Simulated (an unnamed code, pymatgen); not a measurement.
# SnMo: diffraction from a script

Wanted: positions, intensities and indices of the lines of SnMo. A made-up structure: cell and coordinates come from a PBEsol relaxation of a made-up starting structure.

Library: pymatgen 2026.9.24; kinematic powder X-ray diffraction, neutral independent atoms without anomalous dispersion, Lorentz-polarisation factor of an unpolarised beam without monochromator.

## Run 1: X-rays of λ = 0.4592 Å

Contents of run.py:

```python
from pymatgen.analysis.diffraction.xrd import ATOMIC_SCATTERING_PARAMS, XRDCalculator
from pymatgen.core import Lattice, Structure

# the library's third Sn coefficient (2.118) makes f(Sn) 14 % too large; refitted to Waasmaier-Kirfel values
ATOMIC_SCATTERING_PARAMS["Sn"][2][0] = 2.78
s = Structure.from_spacegroup(
    "Pmma", Lattice.orthorhombic(4.65137, 3.29743, 4.62606),
    ["Sn", "Mo"],
    [[0.75, 0.5, 0.26967],
     [0.75, 0, 0.7794]], tol=1e-3)
print(s.composition.formula, "|", len(s), "sites | density %.3f g/cm^3" % s.density)
calc = XRDCalculator(wavelength=0.4592, debye_waller_factors={"Sn": 0.92, "Mo": 1.32})
pat = calc.get_pattern(s, two_theta_range=(2, 20))
print("two_theta,d_spacing,intensity,reflections")
for tt, d, i, hkls in zip(pat.x, pat.d_hkls, pat.y, pat.hkls):
    if i < 0.1:
        continue
    print(f"{tt:.3f},{d:.4f},{i:.2f}," + " ".join("(" + " ".join(map(str, h["hkl"])) + ")x%d" % h["multiplicity"] for h in hkls))
```

```console
$ python run.py
```

```text
Sn2 Mo2 | 4 sites | density 10.047 g/cm^3
two_theta,d_spacing,intensity,reflections
7.985,3.2974,0.63,(0 1 0)x2
8.028,3.2800,1.34,(1 0 1)x4
9.811,2.6851,1.74,(0 1 1)x4
11.331,2.3257,25.61,(2 0 0)x2
11.332,2.3255,100.00,(1 1 1)x8
11.394,2.3130,22.90,(0 0 2)x2
12.730,2.0711,3.19,(1 0 2)x4
13.878,1.9005,0.36,(2 1 0)x4
13.929,1.8936,0.45,(0 1 2)x4
15.009,1.7580,0.97,(2 1 1)x8
16.010,1.6487,8.75,(0 2 0)x2
16.096,1.6400,15.62,(2 0 2)x4
17.934,1.4731,0.38,(1 2 1)x8
17.971,1.4701,0.19,(3 0 1)x4
17.991,1.4684,0.44,(2 1 2)x8
18.050,1.4637,0.27,(1 0 3)x4
18.922,1.3968,1.85,(0 1 3)x4
19.657,1.3450,8.54,(2 2 0)x4
19.692,1.3427,16.57,(3 1 1)x8
19.694,1.3426,7.71,(0 2 2)x4
19.765,1.3378,13.45,(1 1 3)x8
```

It took 1.1 s on 4 threads of Arm Neoverse V2, on a shared host, peak memory 0.17 GiB.

21 lines are printed; the strongest is 111 at 11.33° (d = 2.325 Å).

## Run 2: X-rays of λ = 0.4592 Å

Changes to run.py:

```diff
@@ -9 +9 @@
-    [[0.75, 0.5, 0.26967],
+    [[0.75, 0.5, 0.2613],
```

```console
$ python run.py
```

```text
Sn2 Mo2 | 4 sites | density 10.047 g/cm^3
two_theta,d_spacing,intensity,reflections
5.690,4.6261,0.30,(0 0 1)x2
7.985,3.2974,0.63,(0 1 0)x2
8.028,3.2800,1.41,(1 0 1)x4
9.811,2.6851,1.13,(0 1 1)x4
11.331,2.3257,25.46,(2 0 0)x2
11.332,2.3255,100.00,(1 1 1)x8
11.394,2.3130,23.31,(0 0 2)x2
12.730,2.0711,2.06,(1 0 2)x4
13.878,1.9005,0.36,(2 1 0)x4
13.929,1.8936,0.53,(0 1 2)x4
15.009,1.7580,0.63,(2 1 1)x8
15.045,1.7538,0.28,(1 1 2)x8
16.010,1.6487,8.70,(0 2 0)x2
16.096,1.6400,15.90,(2 0 2)x4
17.934,1.4731,0.40,(1 2 1)x8
17.971,1.4701,0.20,(3 0 1)x4
17.991,1.4684,0.51,(2 1 2)x8
18.050,1.4637,0.36,(1 0 3)x4
18.922,1.3968,1.19,(0 1 3)x4
19.657,1.3450,8.49,(2 2 0)x4
19.692,1.3427,16.57,(3 1 1)x8
19.694,1.3426,7.85,(0 2 2)x4
19.765,1.3378,14.15,(1 1 3)x8
```

Run time: 1.1 s on 4 threads of Arm Neoverse V2 (shared host), peak memory 0.17 GiB.

23 lines are printed; the strongest is 111 at 11.33° (d = 2.325 Å), with the Sn site 1 moved along a free direction, symmetry kept, shift (Å) = 0.0387.

## Run 3: X-rays of λ = 0.4592 Å

Changes to run.py:

```diff
@@ -9 +9 @@
-    [[0.75, 0.5, 0.2613],
+    [[0.75, 0.5, 0.25294],
```

```console
$ python run.py
```

```text
Sn2 Mo2 | 4 sites | density 10.047 g/cm^3
two_theta,d_spacing,intensity,reflections
5.690,4.6261,0.80,(0 0 1)x2
7.985,3.2974,0.63,(0 1 0)x2
8.028,3.2800,1.44,(1 0 1)x4
9.811,2.6851,0.65,(0 1 1)x4
11.331,2.3257,25.40,(2 0 0)x2
11.332,2.3255,100.00,(1 1 1)x8
11.394,2.3130,23.50,(0 0 2)x2
12.688,2.0779,0.19,(2 0 1)x4
12.730,2.0711,1.18,(1 0 2)x4
13.878,1.9005,0.36,(2 1 0)x4
13.929,1.8936,0.57,(0 1 2)x4
15.009,1.7580,0.36,(2 1 1)x8
15.045,1.7538,0.82,(1 1 2)x8
16.010,1.6487,8.68,(0 2 0)x2
16.096,1.6400,16.04,(2 0 2)x4
17.126,1.5420,0.28,(0 0 3)x2
17.934,1.4731,0.40,(1 2 1)x8
17.971,1.4701,0.20,(3 0 1)x4
17.991,1.4684,0.54,(2 1 2)x8
18.050,1.4637,0.41,(1 0 3)x4
18.922,1.3968,0.66,(0 1 3)x4
19.657,1.3450,8.47,(2 2 0)x4
19.692,1.3427,16.57,(3 1 1)x8
19.694,1.3426,7.92,(0 2 2)x4
19.765,1.3378,14.48,(1 1 3)x8
```

It took 1.1 s on 4 threads of Arm Neoverse V2 (shared host), peak memory 0.17 GiB.

25 lines are printed; the strongest is 111 at 11.33° (d = 2.325 Å), with the Sn site 1 moved along a free direction, symmetry kept, shift (Å) = 0.0774.

## Run 4: X-rays of λ = 0.4592 Å

Changes to run.py:

```diff
@@ -9 +9 @@
-    [[0.75, 0.5, 0.25294],
+    [[0.75, 0.5, 0.23619],
```

```console
$ python run.py
```

```text
Sn2 Mo2 | 4 sites | density 10.047 g/cm^3
two_theta,d_spacing,intensity,reflections
5.690,4.6261,2.57,(0 0 1)x2
7.985,3.2974,0.63,(0 1 0)x2
8.028,3.2800,1.39,(1 0 1)x4
11.331,2.3257,25.50,(2 0 0)x2
11.332,2.3255,100.00,(1 1 1)x8
11.394,2.3130,23.21,(0 0 2)x2
12.688,2.0779,0.61,(2 0 1)x4
12.730,2.0711,0.15,(1 0 2)x4
13.878,1.9005,0.36,(2 1 0)x4
13.929,1.8936,0.51,(0 1 2)x4
15.045,1.7538,2.80,(1 1 2)x8
16.010,1.6487,8.71,(0 2 0)x2
16.096,1.6400,15.84,(2 0 2)x4
17.004,1.5530,0.24,(0 2 1)x4
17.126,1.5420,0.98,(0 0 3)x2
17.934,1.4731,0.39,(1 2 1)x8
17.971,1.4701,0.20,(3 0 1)x4
17.991,1.4684,0.49,(2 1 2)x8
18.050,1.4637,0.34,(1 0 3)x4
19.657,1.3450,8.50,(2 2 0)x4
19.692,1.3427,16.57,(3 1 1)x8
19.694,1.3426,7.82,(0 2 2)x4
19.765,1.3378,13.98,(1 1 3)x8
```

Time and hardware: 1.1 s on 4 threads of Arm Neoverse V2, with other jobs on the host, peak memory 0.17 GiB.

23 lines are printed; the strongest is 111 at 11.33° (d = 2.325 Å), with the Sn site 1 moved along a free direction, symmetry kept, shift (Å) = 0.1549.

**Reading.** The cell of run 1 is orthorhombic, Pmma. In the true structure no condition holds for general hkl: the lattice is primitive. Further conditions: hk0: h=2n (conditions on zones mark glide planes, those on rows screw axes). Absences alone leave P2_1ma, Pm2a and Pmma; intensities must choose among them.

[Logs are printed without paths, hosts, clocks, repeated set-up lines and the standing remarks that a program may print on its own settings, such as how far it seeks lower states.]

[A formula made up here can match a known compound.]
